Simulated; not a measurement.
# Minibands of SrO/MgS superlattices

Wanted: band edges and complex bands along the stacking of SrO/MgS. The crystals are SrO rock salt(001) and MgS rock salt(001), on a common net of side 3.677 Å (+0.0 % and -0.6 % against typed lattice constants near PBE's). Layer spacings come from each crystal relaxed along the normal on that net, and the joins take the mean spacing. The stacks are then relaxed. The first steps treat the bulk crystals alone.

Calculated with an electronic-structure code; PBE DFT, plane waves, PAW files, in the first sound run; inputs show where later runs differ.

### Step 1. The starting structure

It takes space group Fm-3m (No. 225, cubic). Conventional cell: a = 5.200 Å, b = 5.200 Å, c = 5.200 Å, α = 90.00°, β = 90.00°, γ = 90.00°. Nearest to O lie 6 Sr at 2.60 Å. Sr has 6 O at 2.60 Å nearest. Farther neighbours and most contacts between anions are not listed.

### Step 2. Relaxing along the normal, strain 0, crystal SrO rock salt(001)

The crystal is held to the common net and relaxed along the normal.

Input file input.yaml:

```yaml
crystal:
  lattice:
    - [3.677, 0.0, 0.0]
    - [0.0, 3.677, 0.0]
    - [0.0, 0.0, 5.1999557118]
  atoms:
    - { symbol: O, position: [0.0, 0.0, 0.0] }
    - { symbol: Sr, position: [0.5, 0.5, 0.0] }
    - { symbol: O, position: [0.5, 0.5, 0.5] }
    - { symbol: Sr, position: [0.0, 0.0, 0.5] }
kpoints:
  mp_grid: { grid: [6, 6, 6] }
scf:
  occupations: { method: fixed }
  max_iter: 120
hamiltonian:
  xc: pbe
output: {}
relax:
  f_tol: 0.01
  max_steps: 40
  cell: { fix: [a, b, angles] }
```

The run is started by

```bash
$ dft run input.yaml --threads 4 --pin off --max-ram 10240MiB --backend cpu --events-out ev --progress --plain --runs-dir out
```

Numbers of over 12 decimals in the logs are rounded to 6 here.

The program printed:

```text
Engine: dft, aarch64-unknown-linux-gnu
Pseudopotentials: kind: paw
Pseudopotential: O, paw, valence charge 6, recommended cutoff 420 eV (normal), O.paw
Pseudopotential: Sr, paw, valence charge 10, recommended cutoff 420 eV (normal), Sr.paw
Functional definition: PBE
  parameter kappa = 0.804
  parameter beta = 0.066725
  exchange = pbe_x(kappa = kappa, mu = beta*pi^2/3)
  correlation = pbe_c(beta = beta)
Crystal: 4 atoms, lattice volume = 70.305 Å³
Basis set: ecut = 420 eV, 1393 PW (Γ), exchange–correlation on 50×50×72 points (8 copies of the dense FFT grid, shifted against one another)
Bands: 20, of which v1, the nominal top of the filled ones, is band 16 counted from 1 (15 counted from 0)
Symmetry: 32 space group operations
Space group: I4/mmm (ITA 139), of the structure as read, at distance tolerance 4.1e-5 Å
k-points: 40 of 216
Non-local potential: O, projectors of the file, l = 0: 2, l = 1: 2, l = 2: 1
Non-local potential: Sr, projectors of the file, l = 0: 3, l = 1: 2, l = 2: 2
PAW form: soft (Blöchl's): semilocal exchange-correlation on the pseudo side does not see the compensation charge
PAW one-centre angular grid: O, 110 points (default); XC on 64 Gauss nodes
PAW one-centre angular grid: Sr, 110 points (default); XC on 64 Gauss nodes
Initial density: superposition of atomic densities (neutral atoms: chi_scale 0, normalization atom), corrected by the library's trained network
Initial wavefunctions: pseudopotential atomic-orbital guess
Functional: x = pbe(κ = 0.804, μ = 0.219515), c = pbe(β = 0.066725)
SCF iter   1: F=—  HF=-8229.256842 eV  |F-HF|=—  |Δ(HF+E_count)|=         —  Δρ=4.26e-4  dr2=2.38e-5  ethr=1.77e-3  ⟨swp⟩=5.2  Hψ=3888  notcnv=0  defer=53
preconditioner: auto → none  [insulator: Δε(μ)=3.317 eV  Ē_g=14.696 eV  n_scr=14 (ndim 8)  ℏωp=23.4 eV  f_vac=0.000  ε∞_Penn≈3.5]
SCF iter   2: F=—  HF=-8229.257236 eV  |F-HF|=—  |Δ(HF+E_count)|=   3.94e-4  Δρ=6.28e-4  dr2=2.91e-4  ethr=7.44e-8  ⟨swp⟩=4.3  Hψ=2937  notcnv=0  defer=78
SCF iter   3: F=—  HF=-8229.257219 eV  |F-HF|=—  |Δ(HF+E_count)|=   1.64e-5  Δρ=2.57e-4  dr2=3.39e-5  ethr=7.44e-8  ⟨swp⟩=2.1  Hψ=1375  notcnv=0  defer=78
SCF iter   4: F=—  HF=-8229.257300 eV  |F-HF|=—  |Δ(HF+E_count)|=   8.07e-5  Δρ=3.83e-5  dr2=3.02e-7  ethr=7.44e-8  ⟨swp⟩=2.6  Hψ=1339  notcnv=0  defer=80
SCF iter   5: F=—  HF=-8229.257304 eV  |F-HF|=—  |Δ(HF+E_count)|=   4.00e-6  Δρ=2.46e-5  dr2=4.33e-7  ethr=9.44e-10  ⟨swp⟩=2.0  Hψ=1440  notcnv=0  defer=80
SCF iter   6: F=—  HF=-8229.257304 eV  |F-HF|=—  |Δ(HF+E_count)|=   3.55e-8  Δρ=1.53e-5  dr2=1.75e-7  ethr=9.44e-10  ⟨swp⟩=1.0  Hψ=800  notcnv=0  defer=80
SCF iter   7: F=-8229.257304 eV  HF=-8229.257304 eV  |F-HF|=2.13e-8  |Δ(HF+E_count)|=   3.31e-8  Δρ=5.97e-6  dr2=2.55e-8  ethr=3.13e-10  ⟨swp⟩=4.7  Hψ=2609  notcnv=0
SCF 1 converged in 7 iterations: F = -8229.257304 eV  dr2 = 2.55e-8
  greatest PAW one-centre occupation: 0.987 electrons in one spin orbital (limit 2), on the Sr atom at site 3 (counted from 0), in its partial waves of l = 0
relax step   1: F+E_penalty+E_count = -8229.25730399 eV  Δ(F+E_penalty+E_count) = +0.000e0 eV  max|allowed force component| = 6.607e-30 eV/Å  Δτ_max = 0.0000 Å  P = -0.243 GPa  Ω = 70.305 Å³  fix = [a, b, alpha, beta, gamma]  reactions: a -0.243, b -0.243 GPa  (7 SCF iters, dr2 threshold 1.00e-7 eV, accepted)
Crystal: 4 atoms, lattice volume = 70.161 Å³
Initial density: handed on by an earlier stage of this run
Initial wavefunctions: those handed on with the density
iter 1 solved again at ethr=7.49e-8 eV; its pass at ethr=3.10e-3 eV (dr2=2.40e-5 eV) is discarded
SCF iter   1: F=—  HF=-8229.257905 eV  |F-HF|=—  |Δ(HF+E_count)|=         —  Δρ=1.97e-4  dr2=1.84e-5  ethr=7.49e-8  ⟨swp⟩=3.0  Hψ=4471  notcnv=0  defer=78
preconditioner: auto → none  [insulator: Δε(μ)=3.319 eV  Ē_g=14.705 eV  n_scr=14 (ndim 8)  ℏωp=23.5 eV  f_vac=0.000  ε∞_Penn≈3.5]
SCF iter   2: F=—  HF=-8229.257686 eV  |F-HF|=—  |Δ(HF+E_count)|=   2.19e-4  Δρ=8.35e-5  dr2=3.62e-6  ethr=5.74e-8  ⟨swp⟩=2.1  Hψ=1283  notcnv=0  defer=78
SCF iter   3: F=—  HF=-8229.257687 eV  |F-HF|=—  |Δ(HF+E_count)|=   1.04e-6  Δρ=9.17e-5  dr2=5.53e-6  ethr=1.13e-8  ⟨swp⟩=2.0  Hψ=1360  notcnv=0  defer=78
SCF iter   4: F=-8229.257686 eV  HF=-8229.257686 eV  |F-HF|=2.83e-8  |Δ(HF+E_count)|=   1.15e-6  Δρ=1.07e-5  dr2=3.59e-8  ethr=4.58e-10  ⟨swp⟩=4.0  Hψ=3787  notcnv=0
SCF 2 converged in 4 iterations: F = -8229.257686 eV  dr2 = 3.59e-8
relax step   2: F+E_penalty+E_count = -8229.25768593 eV  Δ(F+E_penalty+E_count) = -3.819e-4 eV  max|allowed force component| = 2.840e-29 eV/Å  Δτ_max = 0.0000 Å  P = -0.061 GPa  Ω = 70.161 Å³  energy of the carried Pulay correction = +3.173e-4 eV  fix = [a, b, alpha, beta, gamma]  reactions: a -0.142, b -0.142 GPa  (4 SCF iters, dr2 threshold 1.47e-7 eV, accepted)
Crystal: 4 atoms, lattice volume = 70.203 Å³
iter 1 solved again at ethr=5.51e-9 eV; its pass at ethr=3.10e-3 eV (dr2=1.76e-6 eV) is discarded
SCF iter   1: F=—  HF=-8229.257823 eV  |F-HF|=—  |Δ(HF+E_count)|=         —  Δρ=5.85e-5  dr2=1.59e-6  ethr=5.51e-9  ⟨swp⟩=3.0  Hψ=4318  notcnv=0  defer=21
automatic band count: iteration 1 solves 19 bands in place of 20: the levels show a gap, and the empty bands left out lie too high to hold charge; the band table lists the bands solved (type scf.n_extra_bands for more)
preconditioner: auto → none  [insulator: Δε(μ)=3.320 eV  Ē_g=14.397 eV  n_scr=14 (ndim 8)  ℏωp=23.5 eV  f_vac=0.000  ε∞_Penn≈3.7]
SCF iter   2: F=—  HF=-8229.257606 eV  |F-HF|=—  |Δ(HF+E_count)|=   2.17e-4  Δρ=2.51e-5  dr2=2.96e-7  ethr=4.97e-9  ⟨swp⟩=2.0  Hψ=1398  notcnv=0  defer=21
SCF iter   3: F=—  HF=-8229.257606 eV  |F-HF|=—  |Δ(HF+E_count)|=   2.01e-8  Δρ=2.51e-5  dr2=4.08e-7  ethr=9.26e-10  ⟨swp⟩=2.0  Hψ=1320  notcnv=0  defer=21
SCF iter   4: F=-8229.257606 eV  HF=-8229.257606 eV  |F-HF|=6.66e-10  |Δ(HF+E_count)|=   8.76e-8  Δρ=2.80e-6  dr2=2.37e-9  ethr=7.87e-11  ⟨swp⟩=4.0  Hψ=3536  notcnv=0
SCF 3 converged in 4 iterations: F = -8229.257606 eV  dr2 = 2.37e-9
relax step   3: F+E_penalty+E_count = -8229.25760587 eV  Δ(F+E_penalty+E_count) = +8.006e-5 eV  max|allowed force component| = 7.950e-30 eV/Å  Δτ_max = 0.0000 Å  P = -0.115 GPa  Ω = 70.203 Å³  energy of the carried Pulay correction = +2.242e-4 eV  fix = [a, b, alpha, beta, gamma]  reactions: a -0.172, b -0.172 GPa  (4 SCF iters, dr2 threshold 2.52e-8 eV, accepted)
Initial wavefunctions: pseudopotential atomic-orbital guess (no wavefunctions were taken with the density)
iter 1 solved again at ethr=1.09e-6 eV; its pass at ethr=3.10e-3 eV (dr2=3.50e-4 eV) is discarded
SCF iter   1: F=—  HF=-8229.257609 eV  |F-HF|=—  |Δ(HF+E_count)|=         —  Δρ=1.48e-5  dr2=2.62e-8  ethr=1.09e-6  ⟨swp⟩=3.0  Hψ=6219  notcnv=0  defer=78
eigensolver tolerance schedule: the retry pair's looser diagonalisation over-reported the residual by 13347.09 of it (diagonalisation noise at an unbounded share of the residual, at the tolerance the schedule requests for it); recorded, not acted on — ethr = c·dr2/N_el stays at c = 1.0e-1
preconditioner: auto → none  [insulator: Δε(μ)=3.320 eV  Ē_g=14.703 eV  n_scr=14 (ndim 8)  ℏωp=23.5 eV  f_vac=0.000  ε∞_Penn≈3.5]
SCF iter   2: F=—  HF=-8229.257395 eV  |F-HF|=—  |Δ(HF+E_count)|=   2.14e-4  Δρ=5.65e-6  dr2=4.93e-9  ethr=8.18e-11  ⟨swp⟩=3.3  Hψ=2140  notcnv=0  defer=74
SCF iter   3: F=—  HF=-8229.257395 eV  |F-HF|=—  |Δ(HF+E_count)|=   8.76e-9  Δρ=3.06e-6  dr2=1.43e-9  ethr=1.54e-11  ⟨swp⟩=2.8  Hψ=1429  notcnv=0  defer=74
SCF iter   4: F=—  HF=-8229.257395 eV  |F-HF|=—  |Δ(HF+E_count)|=   4.67e-9  Δρ=2.10e-6  dr2=2.76e-9  ethr=4.47e-12  ⟨swp⟩=2.0  Hψ=1360  notcnv=0  defer=74
SCF iter   5: F=-8229.257395 eV  HF=-8229.257395 eV  |F-HF|=3.64e-12  |Δ(HF+E_count)|=  6.15e-10  Δρ=1.79e-7  dr2=1.08e-11  ethr=1.00e-12  ⟨swp⟩=4.0  Hψ=3847  notcnv=0
SCF 4 converged in 5 iterations: F = -8229.257395 eV  dr2 = 1.08e-11
relax step   4: F+E_penalty+E_count = -8229.25739468 eV  Δ(F+E_penalty+E_count) = +2.112e-4 eV  max|allowed force component| = 7.106e-30 eV/Å  Δτ_max = 0.0000 Å  P = -0.121 GPa  Ω = 70.203 Å³  fix = [a, b, alpha, beta, gamma]  reactions: a -0.176, b -0.176 GPa  stress off target by 1.06e-2 GPa on what of the cell is left free  SCF on the basis re-selected at this cell (its energy is not comparable with the rows above)  (5 SCF iters)
basis re-selected at this cell: Δ(F+E_penalty+E_count) = +2.112e-4 eV, ΔP = -0.005 GPa vs the last step (what re-selecting the basis moved, of the pressure what is left beyond the Pulay correction that the steps carried, after the strain that the cell walked since its last selection, with what the two solves' SCF thresholds leave and, on support functions, any second-order correction that the steps lacked; it is no m [...]
SCF converged after 5 iterations
Free energy (F): -8229.257395 eV
Harris-Foulkes:  -8229.257395 eV  (|F-HF|=3.64e-12)
Internal energy: -8229.257395 eV  (E = F + TS)
E sigma→0 (E₀):  -8229.257395 eV
Fermi energy:    7.592862 eV
--- Per-component energies (eV) ---
  E_band       = -128.436807
  E_kinetic    = 844.166724
  E_local      = -1758.465788  (includes V_loc(G=0)·N_el)
  E_nonlocal   = 500.095876
  E_hartree    = 477.493420
  E_xc         = -498.212378
  E_vxc        = -517.602471  (∫ρ·V_xc dr)
  E_paw        = -5704.535556  (= ΣΔE_a)
  E_vpaw       = -151.622770  (= ΣTr[D̂ρ^β])
  E_aug_tail   = 0.004738  (compensation charges beyond the density's cutoff)
  E_ewald      = -2089.804431
  E_smearing   = -0.000000  (= −TS)
  E_closure    = -0.000000  (closes the sum)
  Σ components = -8229.257395   (vs F -8229.257395, Δ=0.00e0)
--- Forces (eV/Å), atoms counted from 1 ---
  atom   1  O      0.00000000     0.00000000     0.00000000
  atom   2  Sr     0.00000000     0.00000000     0.00000000
  atom   3  O      0.00000000     0.00000000     0.00000000
  atom   4  Sr     0.00000000     0.00000000     0.00000000
  max |Σ_I F_I| component: 2.91e-29 eV/Å
--- Stress (GPa, compression-positive) ---
       -0.175542       0.000000       0.000000
       -0.000000      -0.175542       0.000000
        0.000000       0.000000      -0.010600
  P = ⅓ Tr σ = -0.1206 GPa (-1.206 kbar)
--- Relaxed structure (3 steps of the walk, 3 accepted, 1 SCFs on fresh bases) ---
  F+E_penalty+E_count = -8229.25739468 eV   max|allowed force component| = 7.106e-30 eV/Å   (the final SCF, on the basis selected at the relaxed cell)
  cell:  # Å, volume = 70.2030 Å³
    - [3.677, 0.0, 0.0]
    - [0.0, 3.677, 0.0]
    - [0.0, 0.0, 5.192405]
  atoms:
    - { symbol: O, position: [0, 0.0, 0] }
    - { symbol: Sr, position: [0.5, 0.5, 0] }
    - { symbol: O, position: [0.5, 0.5, 0.5] }
    - { symbol: Sr, position: [0, 0.0, 0.5] }
```

The job ended after 2.8 s (4 threads of Arm Neoverse V1, shared host; peak memory 0.36 GiB; 10 s of CPU time).

Relaxation path:

```
step  energy less that of the first step (eV)  largest force component (eV/Å)  pressure (GPa)  volume (Å³)
   1                                   0.0000                          0.0000           -0.24        70.31
   2                                  -0.0004                          0.0000           -0.06        70.16
   3                                  -0.0003                          0.0000           -0.12        70.20
  4*                                  -0.0001                          0.0000           -0.12        70.20
```

Relaxation steps marked * repeat the geometry before them on a plane-wave basis chosen anew for their cell, so energy and pressure can jump there.

The run keeps the 32 symmetry operations that it works with, so distortions that break them were not tested.

```csv
cell as run,before,after,change
a (Å),3.677,3.677,+0.0 %
b (Å),3.677,3.677,+0.0 %
c (Å),5.200,5.192,-0.1 %
volume (Å³/atom),17.58,17.55,-0.1 %
```

The relaxed structure:

```xyz
4
Lattice="3.6770 0.0000 0.0000 0.0000 3.6770 0.0000 0.0000 0.0000 5.1924" Properties=species:S:1:pos:R:3 pbc="T T T"
O     0.0000    0.0000    0.0000
Sr    1.8385    1.8385    0.0000
O     1.8385    1.8385    2.5962
Sr    0.0000    0.0000    2.5962
```

Numbers from this step:

```
free energy  : -8229.2574 eV
Fermi energy : 7.593 eV
pressure     : -0.1206 GPa
```

The cell shrank by 0.1 % in volume.

### Step 3. Band edges, strain 0, crystal SrO rock salt(001)

The band edges of this cell are searched, off the mesh as well.

Input file input.yaml:

```yaml
crystal:
  lattice:
    - [3.677, 0.0, 0.0]
    - [0.0, 3.677, 0.0]
    - [0.0, 0.0, 5.1924046678]
  atoms:
    - { symbol: O, position: [0.0, 0.0, 0.0] }
    - { symbol: Sr, position: [0.5, 0.5, 0.0] }
    - { symbol: O, position: [0.5, 0.5, 0.5] }
    - { symbol: Sr, position: [0.0, 0.0, 0.5] }
kpoints:
  mp_grid: { grid: [8, 8, 6] }
  band_path: { path: [VBM, CBM], npoints: 24 }
scf:
  occupations: { method: fixed }
  max_iter: 120
hamiltonian:
  xc: pbe
output:
  eigenvalues: true
checkpoint:
  write: SrO.run
  compress: false
  write_wavefunctions: false
```

The program printed:

```text
[...]
Crystal: 4 atoms, lattice volume = 70.203 Å³
Basis set: ecut = 420 eV, 1393 PW (Γ)
Bands: 20, of which v1, the nominal top of the filled ones, is band 16 counted from 1 (15 counted from 0)
Symmetry: 32 space group operations
[...]
k-points: 60 of 384
[...]
SCF iter   1: F=—  HF=-8229.257252 eV  |F-HF|=—  |Δ(HF+E_count)|=         —  Δρ=4.40e-4  dr2=3.08e-5  ethr=1.77e-3  ⟨swp⟩=5.2  Hψ=5868  notcnv=0  defer=76
[...]
SCF iter   7: F=-8229.257563 eV  HF=-8229.257563 eV  |F-HF|=2.60e-8  |Δ(HF+E_count)|=   3.78e-8  Δρ=6.64e-6  dr2=3.11e-8  ethr=3.13e-10  ⟨swp⟩=8.5  Hψ=5103  notcnv=0
SCF 1 converged in 7 iterations: F = -8229.257563 eV  dr2 = 3.11e-8
[...]
NSCF: frozen V_eff on 40 k-points
[...]
SCF converged after 7 iterations
Free energy (F): -8229.257563 eV
[...]
Internal energy: -8229.257563 eV  (E = F + TS)
E sigma→0 (E₀):  -8229.257563 eV
Fermi energy:    7.592453 eV
[...]
--- Band table (eV; the first three rows and the last of 60) ---
  k-point 0: bands = [... 12 lower, 7.4894, 7.5881, 7.5881, 7.5925, 10.9128, 11.3695, 13.7720, 13.7720]
  k-point 1: bands = [... 12 lower, 7.4753, 7.4753, 7.5543, 7.5543, 11.0387, 11.7585, 13.4515, 14.0582]
  k-point 2: bands = [... 12 lower, 7.4493, 7.4493, 7.4881, 7.4881, 11.4091, 12.5178, 12.7353, 14.1924]
  k-point 59: bands = [... 12 lower, 7.1411, 7.1411, 7.1411, 7.1411, 13.5515, 13.5515, 13.5515, 13.5515]
```

It took 3.1 s on 4 threads; peak memory 0.35 GiB; 12 s of CPU time.

The column dr2 measures how far the density is from self-consistency, as an energy; F and HF (Harris–Foulkes) agree once it is small.

Numbers from this step:

```
free energy         : -8229.2576 eV
Fermi energy        : 7.592 eV
gap on the k-mesh   : 3.320 eV
gap on path         : 3.320 eV, by band count; negative where bands overlap
edge places on path : 0, 0 1/A along the path
```

Levels at VBM (eV): -0.46, -0.10, -0.10, 0.00, 0.00, 0.00, 3.32, 3.78, 6.18, 6.18.

The searched edges give 3.32 eV, as on the mesh.

### Step 4. Relaxing along the normal, strain -0.0057, crystal MgS rock salt(001)

System of this step: MgS. Symmetry: I4/mmm, No. 139, tetragonal system. The conventional cell has a = 3.677 Å, b = 3.677 Å, c = 5.251 Å, α = 90.00°, β = 90.00°, γ = 90.00°. Nearest to S lie 6 Mg at 2.60 to 2.63 Å. Nearest to Mg lie 6 S at 2.60 to 2.63 Å. Farther neighbours and most contacts between anions are not listed.

The crystal is held to the common net and relaxed along the normal.

Input file input.yaml:

```yaml
crystal:
  lattice:
    - [3.677, 0.0, 0.0]
    - [0.0, 3.677, 0.0]
    - [0.0, 0.0, 5.2509557118]
  atoms:
    - { symbol: S, position: [0.0, 0.0, 0.0] }
    - { symbol: Mg, position: [0.5, 0.5, 0.0] }
    - { symbol: S, position: [0.5, 0.5, 0.5] }
    - { symbol: Mg, position: [0.0, 0.0, 0.5] }
kpoints:
  mp_grid: { grid: [6, 6, 4] }
scf:
  occupations: { method: fixed }
  max_iter: 120
hamiltonian:
  xc: pbe
output: {}
relax:
  f_tol: 0.01
  max_steps: 40
  cell: { fix: [a, b, angles] }
```

The program printed:

```text
[...]
Crystal: 4 atoms, lattice volume = 70.995 Å³
Basis set: ecut = 420 eV, 1409 PW (Γ), exchange–correlation on 50×50×72 points (8 copies of the dense FFT grid, shifted against one another)
Bands: 20, of which v1, the nominal top of the filled ones, is band 16 counted from 1 (15 counted from 0)
Symmetry: 32 space group operations
[...]
k-points: 30 of 144
[...]
SCF iter   1: F=—  HF=-5657.495522 eV  |F-HF|=—  |Δ(HF+E_count)|=         —  Δρ=4.67e-4  dr2=8.89e-5  ethr=1.77e-3  ⟨swp⟩=5.0  Hψ=2511  notcnv=0  defer=57
[...]
SCF iter   6: F=-5657.493607 eV  HF=-5657.493607 eV  |F-HF|=7.29e-9  |Δ(HF+E_count)|=   2.17e-7  Δρ=3.58e-6  dr2=1.06e-8  ethr=3.13e-10  ⟨swp⟩=3.0  Hψ=2206  notcnv=0
SCF 1 converged in 6 iterations: F = -5657.493607 eV  dr2 = 1.06e-8
[...]
relax step   1: F+E_penalty+E_count = -5657.49360732 eV  Δ(F+E_penalty+E_count) = +0.000e0 eV  max|allowed force component| = 1.334e-29 eV/Å  Δτ_max = 0.0000 Å  P = +0.575 GPa  Ω = 70.995 Å³  fix = [a, b, alpha, beta, gamma]  reactions: a +0.913, b +0.913 GPa  (6 SCF iters, dr2 threshold 1.00e-7 eV, accepted)
Crystal: 4 atoms, lattice volume = 70.965 Å³
[...]
SCF iter   3: F=-5657.493622 eV  HF=-5657.493622 eV  |F-HF|=1.41e-9  |Δ(HF+E_count)|=   2.37e-8  Δρ=2.15e-6  dr2=3.00e-9  ethr=7.87e-11  ⟨swp⟩=4.2  Hψ=1926  notcnv=0
SCF 2 converged in 3 iterations: F = -5657.493622 eV  dr2 = 3.00e-9
relax step   2: F+E_penalty+E_count = -5657.49362150 eV  Δ(F+E_penalty+E_count) = -1.419e-5 eV  max|allowed force component| = 1.180e-28 eV/Å  Δτ_max = 0.0000 Å  P = +0.606 GPa  Ω = 70.965 Å³  energy of the carried Pulay correction = +7.917e-7 eV  fix = [a, b, alpha, beta, gamma]  reactions: a +0.930, b +0.930 GPa  (3 SCF iters, dr2 threshold 2.52e-8 eV, accepted)
[...]
SCF iter   5: F=-5657.493621 eV  HF=-5657.493621 eV  |F-HF|=1.82e-12  |Δ(HF+E_count)|=  1.64e-10  Δρ=1.25e-8  dr2=4.27e-14  ethr=1.00e-12  ⟨swp⟩=4.0  Hψ=1920  notcnv=0
SCF 3 converged in 5 iterations: F = -5657.493621 eV  dr2 = 4.27e-14
relax step   3: F+E_penalty+E_count = -5657.49362075 eV  Δ(F+E_penalty+E_count) = +7.544e-7 eV  max|allowed force component| = 1.173e-28 eV/Å  Δτ_max = 0.0000 Å  P = +0.606 GPa  Ω = 70.965 Å³  fix = [a, b, alpha, beta, gamma]  reactions: a +0.930, b +0.930 GPa  stress off target by 4.35e-2 GPa on what of the cell is left free  SCF on the basis re-selected at this cell (its energy is not comparable with the rows above)  (5 SCF iters)
[...]
SCF converged after 5 iterations
Free energy (F): -5657.493621 eV
[...]
Internal energy: -5657.493621 eV  (E = F + TS)
E sigma→0 (E₀):  -5657.493621 eV
Fermi energy:    6.330086 eV
[...]
--- Stress (GPa, compression-positive) ---
        0.930269       0.000000      -0.000000
        0.000000       0.930269       0.000000
       -0.000000       0.000000      -0.043510
  P = ⅓ Tr σ = 0.6057 GPa (6.057 kbar)
--- Relaxed structure (2 steps of the walk, 2 accepted, 1 SCFs on fresh bases) ---
[...]
cell:  # Å, volume = 70.9648 Å³
    - [3.677, 0, 0.0]
    - [0, 3.677, 0.0]
    - [0.0, 0.0, 5.248751]
  atoms:
    - { symbol: S, position: [0, 0, 0.0] }
    - { symbol: Mg, position: [0.5, 0.5, 0.0] }
    - { symbol: S, position: [0.5, 0.5, 0.500000] }
    - { symbol: Mg, position: [0, 0, 0.500000] }
```

Elapsed: 1.6 s, on 4 threads; peak memory 0.35 GiB; 5.5 s of CPU time.

Little changed from the start: no atom moved by 0.005 Å and no cell edge by 0.1 %.

Numbers from this step:

- free energy: -5657.4936 eV
- Fermi energy: 6.330 eV
- pressure: 0.6057 GPa

(Part 1 of 4 ends here.)

[Logs are printed without paths, hosts, clocks, repeated set-up lines and the standing remarks that a program may print on its own settings, such as how far it seeks lower states.]

[Hosts, paths, dates, database ids (printed as entryN), source tags and the programs' standing remarks are cut or masked in the printed files.]
